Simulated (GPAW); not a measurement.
# zigzag Fe chain, bond 2.597 A: anisotropy with GPAW

One collinear state of zigzag Fe chain, bond 2.597 A is converged, and its anisotropy computed from it.

Method: PBE; plane waves with GPAW's PAW setups, scalar-relativistic, in GPAW 26.7.0.

## Step 1: The structure

The cell holds 2 atoms: 2 Fe. Its edges and angles: a = 12.000 Å, b = 12.000 Å, c = 3.116 Å, α = 90.0°, β = 90.0°, γ = 90.0°. model lattice. Vacuum lies along a and b. The structure's axis is c.

## Step 2: The magnetic state

All later steps read the density of this run.

File order1.py:

```python
import json
import numpy as np
from ase import Atoms
from ase.parallel import paropen, parprint
from gpaw import GPAW

atoms = Atoms(['Fe', 'Fe'],
    cell=[[12.0, 0.0, 0.0],
         [0.0, 12.0, 0.0],
         [0.0, 0.0, 3.1164]],
    scaled_positions=[[0.41343333, 0.5, 0.0],
         [0.58656667, 0.5, 0.5]],
    pbc=True,
    magmoms=[2.8, 2.8])
atoms.calc = GPAW(mode={'name': 'pw', 'ecut': 550},
    xc='PBE',
    kpts={'size': (1, 1, 10), 'gamma': True},
    occupations={'name': 'fermi-dirac', 'width': 0.05},
    convergence={'density': 1e-05, 'energy': 1e-05},
    maxiter=200,
    symmetry={'tolerance': 1e-4},
    txt='order1.txt')
e = atoms.get_potential_energy(force_consistent=True)
res = {'free_energy': e, 'energy_sigma0': atoms.get_potential_energy(), 'fermi_energy': atoms.calc.get_fermi_level()}
res['moments'] = atoms.get_magnetic_moments().tolist()
res['total'] = atoms.get_magnetic_moment()
parprint('site moments (muB):', np.round(res['moments'], 3))
parprint(f"total moment: {res['total']:.3f} muB")
parprint(f'free energy: {e:.6f} eV')
atoms.calc.write('order1.gpw')
with paropen('results.json', 'w') as f:
    json.dump(res, f)
```

Launch:

```
> OMP_NUM_THREADS=1 python3 order1.py > order1.log
```

The log of the run:

```text
site moments (muB): [3.088 3.088]
total moment: 6.803 muB
free energy: -12.442055 eV

--- order1.txt ---
Input parameters:
  mode=PW(ecut=550),
  convergence={'density': 1e-05, 'energy': 1e-05},
  kpts=MonkhorstPack(size=(1, 1, 10), gamma=True),
  maxiter=200,
  occupations=Occupations(name='fermi-dirac', width=0.05),
  symmetry=Symmetry(tolerance=0.0001),
  xc=XC(name='PBE')

Diagonalizing LCAO Hamiltonian
Converting LCAO to pw mode
        .----------------------------.
       /|                            |
      / |                            |
     /  |                            |
    /   .----------------------------.
   /   /                            /
  /   /               Fe           /
 *   /                            /
 |  /           Fe               /
 | /                            /
 |/                            /
 *----------------------------*

Atoms  # Å, Bohr magnetons
|   | symbol |        x |        y |        z |    initial magnetic moments |
|---|--------|----------|----------|----------|-----------------------------|
| 0 |     Fe | 4.961200 | 6.000000 | 0.000000 | ( 0.0000,  0.0000,  2.8000) |
| 1 |     Fe | 7.038800 | 6.000000 | 1.558200 | ( 0.0000,  0.0000,  2.8000) |

Unit cell  # Å
| periodic |         x |         y |        z |   lengths |    angles |
|----------|-----------|-----------|----------|-----------|-----------|
|      yes | 12.000000 |  0.000000 | 0.000000 | 12.000000 | 90.000000 |
|      yes |  0.000000 | 12.000000 | 0.000000 | 12.000000 | 90.000000 |
|      yes |  0.000000 |  0.000000 | 3.116400 |  3.116400 | 90.000000 |

Number of symmetries: 4

BZ-sampling:
  Number of BZ points: 10
  Number of IBZ points: 6

  Monkhorst-Pack size: [1, 1, 10]
  Monkhorst-Pack shift: [0.0, 0.0, 0.05]

Plane wave coefficients: 13236
Cutoff: 550.0 eV

Spin-components: 2 (collinear spins)
Bands:           17
Projectors:      12
Spin-degeneracy: 1
Datatype:        complex128

Parallelization:
  kpt:    1
  domain: 1
  band:   1

Density:
  Valence electrons: 16.0
  Components: 2
  Grid points: [70 70 18]
  Charge: 0.0  # |e|

Potential:
  Grid points: [70 70 18]

[... setups left out ...]
Reference energy: -69238.909200  # eV

eigensolver:
  PPCG
  Converge bands: occupied
  niter=2

density mixing:
  MSR1-Mixer
  Pratt-step length: 0.05
  Maximum mixing coefficient: 0.75
  Old densities: 10
  SVD Regularization: 0.005
  Good broyden scale: 1.0
  Trust region scale: 1.0
  Backstep threshold: 4.0
  History deletion threshold: 6.0
  Fourier metric: weight=20.0, sigma=0.015

occupation numbers:
  Fermi-Dirac:
    width: 0.0500  # eV

poisson solver:
  ecut: 4400.0  # eV

xc functional:
  name: PBE with 2 nearest neighbor stencil

convergence criteria:
- Maximum integral of absolute [dens]ity change: 1e-05 electrons / valence electron
- Maximum [total energy] change in last 3 cyles: 1e-05 eV / valence electron
- Maximum integral of absolute [eigenst]ate change: 4e-08 eV^2 / valence electron
maximum number of iterations: 200

SCF iterations
|iter     |      energy | eigst |  dens |  magmom |
|---------|-------------|-------|-------|---------|
|iter:   1|       0s |  -13.942913 | -0.04 |       |  +5.6099|
|iter:   2|       3s |  -13.241753 | -1.32 | -0.63 |  +5.6193|
|iter:   3|       5s |  -12.351542 | -0.22 | -0.68 |  +5.6995|
|iter:   4|       8s |  -12.273652 | -0.95 | -0.82 |  +6.0148|
|iter:   5|      10s |  -14.214503 | -1.02 | -1.00 |  +6.3266|
|iter:   6|      13s |  -12.389432 | -1.19 | -0.39 |  +6.3804|
|iter:   7|      15s |  -12.438486 | -1.89 | -1.09 |  +6.7970|
|iter:   8|      18s |  -12.416762 | -2.52 | -1.23 |  +6.6885|
|iter:   9|      20s |  -12.425149 | -3.06 | -1.71 |  +6.7776|
|iter:  10|      23s |  -12.428986 | -3.30 | -1.95 |  +6.8003|
|iter:  11|      25s |  -12.429606 | -4.00 | -2.49 |  +6.8091|
|iter:  12|      28s |  -12.429763 | -4.88 | -2.79 |  +6.8046|
|iter:  13|      30s |  -12.429803 | -5.57 | -3.22 |  +6.8039|
|iter:  14|      32s |  -12.429830c| -5.89 | -3.32 |  +6.8037|
|iter:  15|      35s |  -12.429830c| -6.53 | -3.66 |  +6.8033|
|iter:  16|      38s |  -12.429837c| -6.67 | -4.13 |  +6.8035|
|iter:  17|      40s |  -12.429834c| -7.75c| -4.57 |  +6.8035|
|iter:  18|      42s |  -12.429834c| -8.07c| -4.86 |  +6.8035|
|iter:  19|      43s |  -12.429833c| -8.33c| -5.12c|  +6.8035|

Converged in 19 steps
Energy contributions relative to reference atoms: (reference = -69238.909200)

Energy contributions:
  Kinetic:          20.311294
  Coulomb:         -16.796153
  Zero:             -0.082373
  External:          0.000000
  Xc:              -15.850380
  Entropy:          -0.024443
  Spinorbit:         0.000000
  ----------------------------
  Free energy:     -12.442055
  Extrapolated:    -12.429833

dipole moment: (-0.000119, -0.000118, -7.513904)  # |e|*Ang

Total magnetic moment: (0.000000, 0.000000, 6.803492)

Local magnetic moments
|        x |        y |        z |
|----------|----------|----------|
| 0.000000 | 0.000000 | 3.087768 |  # Fe   0
| 0.000000 | 0.000000 | 3.087770 |  # Fe   1

Fermi level: -2.798
Eigenvalues  # (at kpt = [0.000, 0.000, 0.000])
| band index |      eig [eV] | occ [0-1] |      eig [eV] | occ [0-1] |
|------------|---------------|-----------|---------------|-----------|
|          0 |        -7.153 |     1.000 |        -6.558 |     1.000 |
|          1 |        -6.451 |     1.000 |        -4.264 |     1.000 |
|          2 |        -5.938 |     1.000 |        -3.437 |     1.000 |
|          3 |        -5.880 |     1.000 |        -3.067 |     0.995 |
|          4 |        -5.655 |     1.000 |        -2.839 |     0.693 |
|          5 |        -5.603 |     1.000 |        -2.458 |     0.001 |
|          6 |        -5.340 |     1.000 |        -2.368 |     0.000 |
|          7 |        -5.323 |     1.000 |        -2.354 |     0.000 |
|          8 |        -5.242 |     1.000 |        -2.063 |     0.000 |
|          9 |        -5.055 |     1.000 |        -2.063 |     0.000 |
|         10 |        -4.453 |     1.000 |        -2.063 |     0.000 |
|         11 |        -3.989 |     1.000 |        -1.488 |     0.000 |
|         12 |        -2.032 |     0.000 |        -1.484 |     0.000 |
|         13 |        -1.212 |     0.000 |        -0.602 |     0.000 |
|         14 |         0.241 |     0.000 |         0.696 |     0.000 |
|         15 |         0.566 |     0.000 |         0.915 |     0.000 |
|         16 |         1.259 |     0.000 |         1.481 |     0.000 |

No gap
No difference between direct/indirect transitions
```

Run time: 49 s. Hardware: 1 MPI rank of Intel Xeon 6975P-C (Granite Rapids), shared host; peak memory 0.41 GiB.

Numbers from this step:

| Property | Result |
| --- | --- |
| magnetization | 6.803 μB |
| final state | ferromagnetic |
| largest moment | 3.088 μB |

After 19 cycles the largest moment stands at 3.09 μB.

## Step 3: Non-self-consistent run

The steps that follow sum over empty states, which the ground-state run does not converge; 18 states a spin are converged here at the frozen density and written with their wave functions.

It starts from the saved density of the lowest of the states tried.

File nscf.py:

```python
from gpaw import GPAW

calc = GPAW('order1.gpw').fixed_density(
    kpts={'size': (1, 1, 16), 'gamma': True},
    nbands=22,
    convergence={'bands': 18, 'eigenstates': 1e-9},
    eigensolver='ppcg',
    parallel={'domain': 1},
    txt='nscf.txt')
calc.write('nscf.gpw', mode='all')
```

Launch:

```
> OMP_NUM_THREADS=1 python3 nscf.py > nscf.log
```

The log of the run:

```text
Input parameters:
  mode=PW(ecut=550),
  convergence={'bands': 18, 'eigenstates': 1e-09},
  eigensolver=PPCG(niter=2, min_niter=1, max_buffer_mem=209715200, blocksize=None, rr_modulo=5, include_cg=True, promote_inner_dtype=False, tolerances=None),
  gpts=array([70, 70, 18]),
  kpts=MonkhorstPack(size=(1, 1, 16), gamma=True),
  maxiter=200,
  nbands=22,
  occupations=Occupations(name='fermi-dirac', width=0.05),
  parallel={'domain': 1},
  symmetry=Symmetry(tolerance=0.0001),
  xc=XC(name='PBE')
```

The job ended after 61 s (1 MPI rank; peak memory 0.47 GiB).

## Step 4: Magnetocrystalline anisotropy

Spin–orbit coupling is added in the basis of the saved states for each direction of the moments. The change in the band energy is the anisotropy energy, with no new self-consistent run.

File anisotropy.py:

```python
import json
import numpy as np
from ase.parallel import paropen, parprint
from gpaw import GPAW
from gpaw.spinorbit import soc_eigenstates

calc = GPAW('nscf.gpw')
angles = [[0.0, 0.0], [90.0, 0.0], [90.0, 90.0], [45.0, 0.0]]  # theta, phi in degrees
res = {'rows': []}
for scale in [1.0, 0.5, 2.0]:
    e0 = None
    for theta, phi in angles:
        soc = soc_eigenstates(calc, n2=18, scale=scale, theta=theta, phi=phi)
        e = soc.calculate_band_energy()
        e0 = e if e0 is None else e0
        orbital = soc.get_orbital_magnetic_moments()
        res['rows'].append([scale, theta, phi, 1000 * (e - e0), orbital.tolist()])
        parprint(f'scale {scale} theta {theta:6.1f} phi {phi:6.1f}  dE = {1000 * (e - e0):9.4f} meV  |L| =', np.round(np.linalg.norm(orbital, axis=1), 4))
with paropen('results.json', 'w') as f:
    json.dump(res, f)
```

Launch:

```
> OMP_NUM_THREADS=1 python3 anisotropy.py > anisotropy.log
```

The log of the run:

```text
scale 1.0 theta    0.0 phi    0.0  dE =    0.0000 meV  |L| = [0.1234 0.1234]
scale 1.0 theta   90.0 phi    0.0  dE =    0.5015 meV  |L| = [0.1143 0.1143]
scale 1.0 theta   90.0 phi   90.0  dE =   -0.7122 meV  |L| = [0.1312 0.1312]
scale 1.0 theta   45.0 phi    0.0  dE =    0.2556 meV  |L| = [0.1187 0.1187]
scale 0.5 theta    0.0 phi    0.0  dE =    0.0000 meV  |L| = [0.0619 0.0619]
scale 0.5 theta   90.0 phi    0.0  dE =    0.1277 meV  |L| = [0.0573 0.0573]
scale 0.5 theta   90.0 phi   90.0  dE =   -0.1819 meV  |L| = [0.0658 0.0658]
scale 0.5 theta   45.0 phi    0.0  dE =    0.0642 meV  |L| = [0.0596 0.0596]
scale 2.0 theta    0.0 phi    0.0  dE =    0.0000 meV  |L| = [0.2443 0.2443]
scale 2.0 theta   90.0 phi    0.0  dE =    1.9024 meV  |L| = [0.2271 0.2271]
scale 2.0 theta   90.0 phi   90.0  dE =   -2.7189 meV  |L| = [0.2598 0.2598]
scale 2.0 theta   45.0 phi    0.0  dE =    1.0194 meV  |L| = [0.2341 0.2341]
```

Run time: 2.5 s. Hardware: 1 MPI rank; peak memory 0.23 GiB.

Directions, in the order of the table: z (the chain axis); x; y; 0.50 of the way from z (the chain axis) to x.

Theta from the Cartesian z axis, phi from x; spin up lies along the direction. Anisotropy, by row:

| spin-orbit scale | theta (degrees) | phi (degrees) | band energy less the first direction's (meV a cell) | orbital moment of atom 1 along the direction (μB) | sum of orbital moments along the direction (μB a cell) |
| --- | --- | --- | --- | --- | --- |
| 1 | 0 | 0 | 0 | 0.1234 | 0.2467 |
| 1 | 90 | 0 | 0.5015 | 0.1143 | 0.2285 |
| 1 | 90 | 90 | -0.7122 | 0.1312 | 0.2624 |
| 1 | 45 | 0 | 0.2556 | 0.1186 | 0.2372 |
| 0.5 | 0 | 0 | 0 | 0.06192 | 0.1238 |
| 0.5 | 90 | 0 | 0.1277 | 0.05728 | 0.1146 |
| 0.5 | 90 | 90 | -0.1819 | 0.06583 | 0.1317 |
| 0.5 | 45 | 0 | 0.06419 | 0.05957 | 0.1191 |
| 2 | 0 | 0 | 0 | 0.2443 | 0.4885 |
| 2 | 90 | 0 | 1.902 | 0.2271 | 0.4541 |
| 2 | 90 | 90 | -2.719 | 0.2598 | 0.5195 |
| 2 | 45 | 0 | 1.019 | 0.234 | 0.4679 |

## Step 5: What came out

| Quantity | Value |
| --- | --- |
| state | ferromagnetic |
| largest site moment | 3.09 μB |
| spread of the directions' energies | 1.21 meV a cell |
| easiest direction tried | y |

**Reading.** About the ferromagnetic state the directions differ by 1.21 meV a cell, with y easiest. The anisotropy comes from the force theorem at a frozen potential; it needs a check on a finer mesh, and shape anisotropy is not in it. Doubling the coupling multiplies the difference between the first two directions by 3.8; second-order perturbation theory gives 4.

[Logs and program files are shortened in this print: banners, set-up blocks, solver, clock and traceback lines can be left out without a mark of their own.]

[Logs are printed without paths, hosts, clocks, repeated set-up lines and the standing remarks that a program may print on its own settings, such as how far it seeks lower states.]

[Hosts, paths, dates, database ids (printed as entryN), source tags and the programs' standing remarks are cut or masked in the printed files.]

[Where a cell is said to come from a database of computed structures, the database is the Materials Project.]
